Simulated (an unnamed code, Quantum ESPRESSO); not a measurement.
# 1T-SnF2, 1 layer: biaxial strain by an ASE script, part 2 of 2

Aim: band edges, gap and stiffness of 1T-SnF2, 1 layer under biaxial strain.

Quantum ESPRESSO 7.5; plane-wave DFT, PBE, GBRV ultrasoft pseudopotentials; geometry by the unnamed code with PAW datasets.

So far: Starting point; Geometry from the unnamed code.

## (3) The script

Under ESM bc1 levels count from the vacuum, or from the mean of the two vacuum levels where the sheet has a dipole, so band edges at unlike strains can be compared.

Level of this step: plane-wave DFT, PBE, GBRV ultrasoft pseudopotentials (Quantum ESPRESSO 7.5).

File run.py:

```python
import json
import numpy as np
from ase import Atoms
from ase.calculators.espresso import Espresso, EspressoProfile

profile = EspressoProfile(command='mpirun -n 2 pw.x -nk 2', pseudo_dir='../pseudo')
pseudopotentials = {'F': 'f_pbe_v1.4.uspp.F.UPF', 'Sn': 'sn_pbe_v1.4.uspp.F.UPF'}
system = {'ecutwfc': 40, 'ecutrho': 200, 'occupations': 'smearing', 'smearing': 'fd', 'degauss': 0.002}


def calculator(name, kpts, **extra):
    data = dict(control=dict(tprnfor=True, verbosity='high', disk_io='none'),
                system=system | extra,
                electrons=dict(conv_thr=1e-09, mixing_beta=0.4, mixing_mode='plain',
                               electron_maxstep=100))
    return Espresso(profile=profile, directory=name, pseudopotentials=pseudopotentials, kpts=kpts, input_data=data)


def centre(atoms):
    z = atoms.positions[:, 2]
    atoms.positions[:, 2] -= (z.max() + z.min()) / 2  # ESM wants the slab about z = 0
    return atoms

sheet = Atoms(
    ['F', 'Sn', 'F'],
    scaled_positions=[
        [0.6666666667, 0.3333333333, 0.4444940190],
        [0.0000000000, 0.0000000000, 0.4999999813],
        [0.3333333333, 0.6666666667, 0.5555059996]],
    cell=[
        [3.904698154812, 0.000000000000, 0.000000000000],
        [-1.952349077406, 3.381567796177, 0.000000000000],
        [0.000000000000, 0.000000000000, 17.274963728800]],
    pbc=True)

rows = []
for strain in [-0.03, -0.015, 0.0, 0.015, 0.03]:
    atoms = sheet.copy()
    atoms.set_cell(sheet.cell.array * [[1 + strain], [1 + strain], [1]], scale_atoms=True)
    atoms = centre(atoms)
    atoms.calc = calculator(f's{strain:+.3f}', (18, 18, 1), assume_isolated='esm', esm_bc='bc1', nbnd=18)
    energy = atoms.get_potential_energy()
    levels = np.array([atoms.calc.get_eigenvalues(kpt=i) for i in range(len(atoms.calc.get_ibz_k_points()))])
    top, bottom = levels[:, 13].max(), levels[:, 14].min()
    direct = (levels[:, 14] - levels[:, 13]).min()
    rows.append([strain, energy, top, bottom, direct])
    print(f'strain {strain:+.3f}: E = {energy:.5f} eV, valence top {top:.3f}, conduction bottom {bottom:.3f}, '
          f'gap {bottom - top:.3f}, least direct gap {direct:.3f} eV')

x, energy, top, bottom, direct = np.array(rows).T
area = np.linalg.norm(np.cross(*sheet.cell[:2]))
stiffness = np.polyfit(x, energy, 2)[0] / area * 16.0218  # C11 + C12, heights clamped
print(f'valence and conduction edges move by {np.polyfit(x, top, 1)[0]:.2f} and {np.polyfit(x, bottom, 1)[0]:.2f} eV per unit biaxial strain')
print(f'C11 + C12 with clamped heights: {stiffness:.1f} N/m')
json.dump(dict(rows=rows, stiffness=stiffness), open('result.json', 'w'))
```

Command:

```bash
> OMP_NUM_THREADS=1 python run.py
```

Log:

```text
strain -0.030: E = -3491.38863 eV, valence top -5.738, conduction bottom -3.588, gap 2.150, least direct gap 3.617 eV
strain -0.015: E = -3491.44092 eV, valence top -5.952, conduction bottom -3.651, gap 2.301, least direct gap 3.672 eV
strain +0.000: E = -3491.45799 eV, valence top -6.150, conduction bottom -3.714, gap 2.436, least direct gap 3.716 eV
strain +0.015: E = -3491.44401 eV, valence top -6.332, conduction bottom -3.775, gap 2.557, least direct gap 3.749 eV
strain +0.030: E = -3491.40284 eV, valence top -6.499, conduction bottom -3.836, gap 2.663, least direct gap 3.771 eV
valence and conduction edges move by -12.68 and -4.14 eV per unit biaxial strain
C11 + C12 with clamped heights: 84.0 N/m
```

The input that ASE wrote for the first run, and its log:

```
&CONTROL
   verbosity        = 'high'
   tprnfor          = .true.
   disk_io          = 'none'
   pseudo_dir       = '../pseudo'
/
&SYSTEM
   nbnd             = 18
   ecutwfc          = 40
   ecutrho          = 200
   occupations      = 'smearing'
   degauss          = 0.002
   smearing         = 'fd'
   assume_isolated  = 'esm'
   esm_bc           = 'bc1'
   ntyp             = 2
   nat              = 3
   ibrav            = 0
/
&ELECTRONS
   electron_maxstep = 100
   conv_thr         = 1e-09
   mixing_mode      = 'plain'
   mixing_beta      = 0.4
/
&IONS
/
&CELL
/
&FCP
/
&RISM
/
ATOMIC_SPECIES
F 18.998403163 f_pbe_v1.4.uspp.F.UPF
Sn 118.71 sn_pbe_v1.4.uspp.F.UPF

K_POINTS automatic
18 18 1  0 0 0

CELL_PARAMETERS angstrom
3.78755721016764 0.00000000000000 0.00000000000000
-1.89377860508382 3.28012076229169 0.00000000000000
0.00000000000000 0.00000000000000 17.27496372880000

ATOMIC_POSITIONS angstrom
F 1.8937786053 1.0933735873 -0.9588639692  
Sn 0.0000000000 0.0000000000 -0.0000004837  
F -0.0000000002 2.1867471750 0.9588639692
```

```text
Program PWSCF v.7.5 starts
[citation notice left out]

     Parallel version (MPI & OpenMP), running on       2 processor cores
     Number of MPI processes:                 2
     Threads/MPI process:                     1

     MPI processes distributed on     1 nodes
[... 1 line left out ...]

Warning: card &CELL ignored
Warning: card &FCP ignored
Warning: card &RISM ignored

     Current dimensions of program PWSCF are:
     Max number of different atomic species (ntypx) = 10
     Max number of k-points (npk) =  40000
     Max angular momentum in pseudopotentials (lmaxx) =  4
     Message from routine setup:
     using ibrav=0 with symmetry is DISCOURAGED, use correct ibrav instead

     K-points division:     npool     =       2
     Subspace diagonalization in iterative solution of the eigenvalue problem:
     a serial algorithm will be used

     G-vector sticks info
     --------------------
     sticks:   dense  smooth     PW     G-vecs:    dense   smooth      PW
     Sum         703     559    163                69057    49493    8057

     Using Slab Decomposition

     bravais-lattice index     =            0
     lattice parameter (alat)  =       7.1574  a.u.
     unit-cell volume          =    1448.3142 (a.u.)^3
     number of atoms/cell      =            3
     number of atomic types    =            2
     number of electrons       =        28.00
     number of Kohn-Sham states=           18
     kinetic-energy cutoff     =      40.0000  Ry
     charge density cutoff     =     200.0000  Ry
     scf convergence threshold =      1.0E-09
     mixing beta               =       0.4000
     number of iterations used =            8  plain     mixing
     Exchange-correlation=  SLA  PW   PBX  PBC
                           (   1   4   3   4   0   0   0)

     Effective Screening Medium Method
     =================================
     Boundary Conditions: Vacuum-Slab-Vacuum
     total charge in unit cell        =   0.0000
     grid points for fit at edges     =        4

[... 10 lines left out ...]
     PseudoPot. # 1 for F  read from file:
     ../pseudo/f_pbe_v1.4.uspp.F.UPF
     Pseudo is Ultrasoft, Zval =  7.0
     Generated by new atomic code, or converted to UPF format
     Using radial grid of  799 points,  4 beta functions with:
                l(1) =   0
                l(2) =   0
                l(3) =   1
                l(4) =   1
     Q(r) pseudized with  8 coefficients,  rinner =    0.950   0.950   0.950

     PseudoPot. # 2 for Sn read from file:
     ../pseudo/sn_pbe_v1.4.uspp.F.UPF
     Pseudo is Ultrasoft + core correction, Zval = 14.0
     Generated by new atomic code, or converted to UPF format
     Using radial grid of  891 points,  6 beta functions with:
                l(1) =   0
                l(2) =   0
                l(3) =   1
                l(4) =   1
                l(5) =   2
                l(6) =   2
[... 523 lines left out ...]

          k = 0.0000 0.0000 0.0000 (  6155 PWs)   bands (ev):

   -28.5515 -28.0665 -26.3276 -26.3276 -26.3142 -26.3142 -26.3089 -11.7015
    -9.8352  -9.8352  -9.8327  -9.8327  -9.2897  -8.0897  -3.5878  -0.4925
     0.0341   0.8091

     occupation numbers
     1.0000   1.0000   1.0000   1.0000   1.0000   1.0000   1.0000   1.0000
     1.0000   1.0000   1.0000   1.0000   1.0000   1.0000   0.0000   0.0000
     0.0000   0.0000

[... 288 lines left out ...]

     the Fermi energy is    -4.6211 ev

!    total energy              =    -256.61235346 Ry
     estimated scf accuracy    <          1.4E-10 Ry
     smearing contrib. (-TS)   =       0.00000000 Ry
     internal energy E=F+TS    =    -256.61235346 Ry

     The total energy is F=E-TS. E is the sum of the following terms:
     one-electron contribution =     288.84710664 Ry
     hartree contribution      =    -137.91966452 Ry
     xc contribution           =     -61.71373596 Ry
     ewald contribution        =    -345.82605962 Ry

     convergence has been achieved in  12 iterations

     negative rho (up, down):  2.368E-04 0.000E+00

     Forces acting on atoms (cartesian axes, Ry/au):

     atom    1 type  1   force =     0.00000000    0.00000000   -0.01366787
     atom    2 type  2   force =    -0.00000000    0.00000000    0.00000000
     atom    3 type  1   force =    -0.00000000   -0.00000000    0.01366787
     The non-local contrib.  to forces
     atom    1 type  1   force =     0.00000000   -0.00000000    0.40617050
     atom    2 type  2   force =     0.00000000    0.00000000    0.00000000
     atom    3 type  1   force =    -0.00000000   -0.00000000   -0.40617050
     The ionic contribution  to forces
     atom    1 type  1   force =    -0.00000000    0.00000000  -31.62984030
     atom    2 type  2   force =     0.00000000    0.00000000   -0.00001276
     atom    3 type  1   force =     0.00000000   -0.00000000   31.62985306
     The local contribution  to forces
     atom    1 type  1   force =    -0.00000003    0.00000002   31.20999897
     atom    2 type  2   force =     0.00000000    0.00000000    0.00010936
     atom    3 type  1   force =     0.00000003   -0.00000002  -31.20999641
     The core correction contribution to forces
     atom    1 type  1   force =     0.00000000    0.00000000    0.00000000
     atom    2 type  2   force =     0.00000000    0.00000000    0.00000752
     atom    3 type  1   force =     0.00000000    0.00000000    0.00000000
     The Hubbard contrib.    to forces
     atom    1 type  1   force =     0.00000000    0.00000000    0.00000000
     atom    2 type  2   force =     0.00000000    0.00000000    0.00000000
     atom    3 type  1   force =     0.00000000    0.00000000    0.00000000
     The SCF correction term to forces
     atom    1 type  1   force =    -0.00000000    0.00000000    0.00001063
     atom    2 type  2   force =    -0.00000000   -0.00000000    0.00000000
     atom    3 type  1   force =     0.00000000   -0.00000000   -0.00001063

     Total force =     0.019329     Total SCF correction =     0.000015
     Message from routine punch:
     Nothing written, as per user request (disk_io='none')

[... 1 line left out ...]

[... 1 line left out ...]

[... 1 line left out ...]

[... 3 lines left out ...]

[... 1 line left out ...]

[... 2 lines left out ...]

[... 1 line left out ...]

[... 1 line left out ...]

=------------------------------------------------------------------------------=
   JOB DONE.
=------------------------------------------------------------------------------=
```

Read from the output:

- biaxial stiffness: 83.97 N/m

The band edge from the vacuum level by biaxial strain:

| biaxial strain (%) | valence top (eV) | conduction bottom (eV) |
| --- | --- | --- |
| -3.00 | -5.74 | -3.59 |
| -1.50 | -5.95 | -3.65 |
| 0.00 | -6.15 | -3.71 |
| 1.50 | -6.33 | -3.78 |
| 3.00 | -6.50 | -3.84 |

Table of gap by biaxial strain:

| biaxial strain (%) | on the mesh (eV) | least direct (eV) |
| --- | --- | --- |
| -3.00 | 2.15 | 3.62 |
| -1.50 | 2.30 | 3.67 |
| 0.00 | 2.44 | 3.72 |
| 1.50 | 2.56 | 3.75 |
| 3.00 | 2.66 | 3.77 |

The energy over the lowest by biaxial strain:

| biaxial strain (%) | energy over the lowest (meV) |
| --- | --- |
| -3.00 | 69.4 |
| -1.50 | 17.1 |
| 0.00 | 0 |
| 1.50 | 14.0 |
| 3.00 | 55.2 |

## (4) Running the series: LDA, GBRV ultrasoft

Level of this step: plane-wave DFT, LDA, GBRV ultrasoft pseudopotentials (Quantum ESPRESSO 7.5).

run.py, as its differences from the input of step 3:

```diff
@@ -6,3 +6,3 @@
 profile = EspressoProfile(command='mpirun -n 2 pw.x -nk 2', pseudo_dir='../pseudo')
-pseudopotentials = {'F': 'f_pbe_v1.4.uspp.F.UPF', 'Sn': 'sn_pbe_v1.4.uspp.F.UPF'}
+pseudopotentials = {'F': 'f_lda_v1.4.uspp.F.UPF', 'Sn': 'sn_lda_v1.4.uspp.F.UPF'}
 system = {'ecutwfc': 40, 'ecutrho': 200, 'occupations': 'smearing', 'smearing': 'fd', 'degauss': 0.002}
```

Command:

```bash
> OMP_NUM_THREADS=1 python run.py
```

Log:

```text
strain -0.030: E = -3484.77057 eV, valence top -6.168, conduction bottom -4.047, gap 2.121, least direct gap 3.563 eV
strain -0.015: E = -3484.75143 eV, valence top -6.377, conduction bottom -4.107, gap 2.271, least direct gap 3.616 eV
strain +0.000: E = -3484.70026 eV, valence top -6.570, conduction bottom -4.165, gap 2.405, least direct gap 3.657 eV
strain +0.015: E = -3484.62089 eV, valence top -6.747, conduction bottom -4.223, gap 2.524, least direct gap 3.688 eV
strain +0.030: E = -3484.51726 eV, valence top -6.910, conduction bottom -4.280, gap 2.630, least direct gap 3.708 eV
valence and conduction edges move by -12.36 and -3.89 eV per unit biaxial strain
C11 + C12 with clamped heights: 76.0 N/m
```

Numbers from this step:

| Item | Value |
| --- | --- |
| biaxial stiffness | 75.96 N/m |

The band edge from the vacuum level by biaxial strain:

| biaxial strain (%) | valence top (eV) | conduction bottom (eV) |
| --- | --- | --- |
| -3.00 | -6.17 | -4.05 |
| -1.50 | -6.38 | -4.11 |
| 0.00 | -6.57 | -4.17 |
| 1.50 | -6.75 | -4.22 |
| 3.00 | -6.91 | -4.28 |

The gap by biaxial strain:

| biaxial strain (%) | on the mesh (eV) | least direct (eV) |
| --- | --- | --- |
| -3.00 | 2.12 | 3.56 |
| -1.50 | 2.27 | 3.62 |
| 0.00 | 2.40 | 3.66 |
| 1.50 | 2.52 | 3.69 |
| 3.00 | 2.63 | 3.71 |

Table of energy over the lowest by biaxial strain:

| biaxial strain (%) | energy over the lowest (meV) |
| --- | --- |
| -3.00 | 0 |
| -1.50 | 19.1 |
| 0.00 | 70.3 |
| 1.50 | 150 |
| 3.00 | 253 |

## (5) By hand

Under equal strain ε in the plane, E = A (C11 + C12) ε². From the points at ±1.5 %: d²E/dε² = (17.07 + 13.97 − 2 × 0.00) meV / 0.015² = 138 eV, and 138/(2 × 13.204 Å²) × 16.02 = 84 N/m.

## (6) What came out

- C11 + C12, heights clamped, PBE, GBRV ultrasoft: 84 N/m
- gap on the mesh at zero strain, PBE, GBRV ultrasoft: 2.44 eV
- valence top below the vacuum at zero strain, PBE, GBRV ultrasoft: 6.15 eV
- shift of the valence top per unit biaxial strain, PBE, GBRV ultrasoft: -12.7 eV
- shift of the conduction bottom per unit biaxial strain, PBE, GBRV ultrasoft: -4.1 eV
- C11 + C12, heights clamped, LDA, GBRV ultrasoft: 76 N/m
- gap on the mesh at zero strain, LDA, GBRV ultrasoft: 2.40 eV
- valence top below the vacuum at zero strain, LDA, GBRV ultrasoft: 6.57 eV
- shift of the valence top per unit biaxial strain, LDA, GBRV ultrasoft: -12.4 eV
- shift of the conduction bottom per unit biaxial strain, LDA, GBRV ultrasoft: -3.9 eV

What this shows: The sheet's biaxial stiffness comes to 84 N/m and its gap at zero strain to 2.44 eV (PBE, GBRV ultrasoft). From −3 % to +3 % the gap on the mesh goes from 2.15 to 2.66 eV; it is indirect at every strain. Heights are clamped under strain, which makes a sheet with several atomic planes too stiff. Zero strain is the PBE cell; under LDA the energy is lowest at or beyond the end of the range, so its stiffness is taken away from its own minimum. Semilocal gaps are too small. Spin-orbit coupling is left out; depending on the atoms that carry the levels of interest, it can split and shift them by tens to hundreds of meV.

[Logs are printed without paths, hosts, clocks, repeated set-up lines and the standing remarks that a program may print on its own settings, such as how far it seeks lower states.]

[Hosts, paths, dates, database ids (printed as entryN), source tags and the programs' standing remarks are cut or masked in the printed files.]

[Maps of the electrostatic potential energy from the unnamed code leave out the sawtooth potential of an applied field or a dipole correction, so their vacuum need not be flat; planar profiles and work functions include it.]
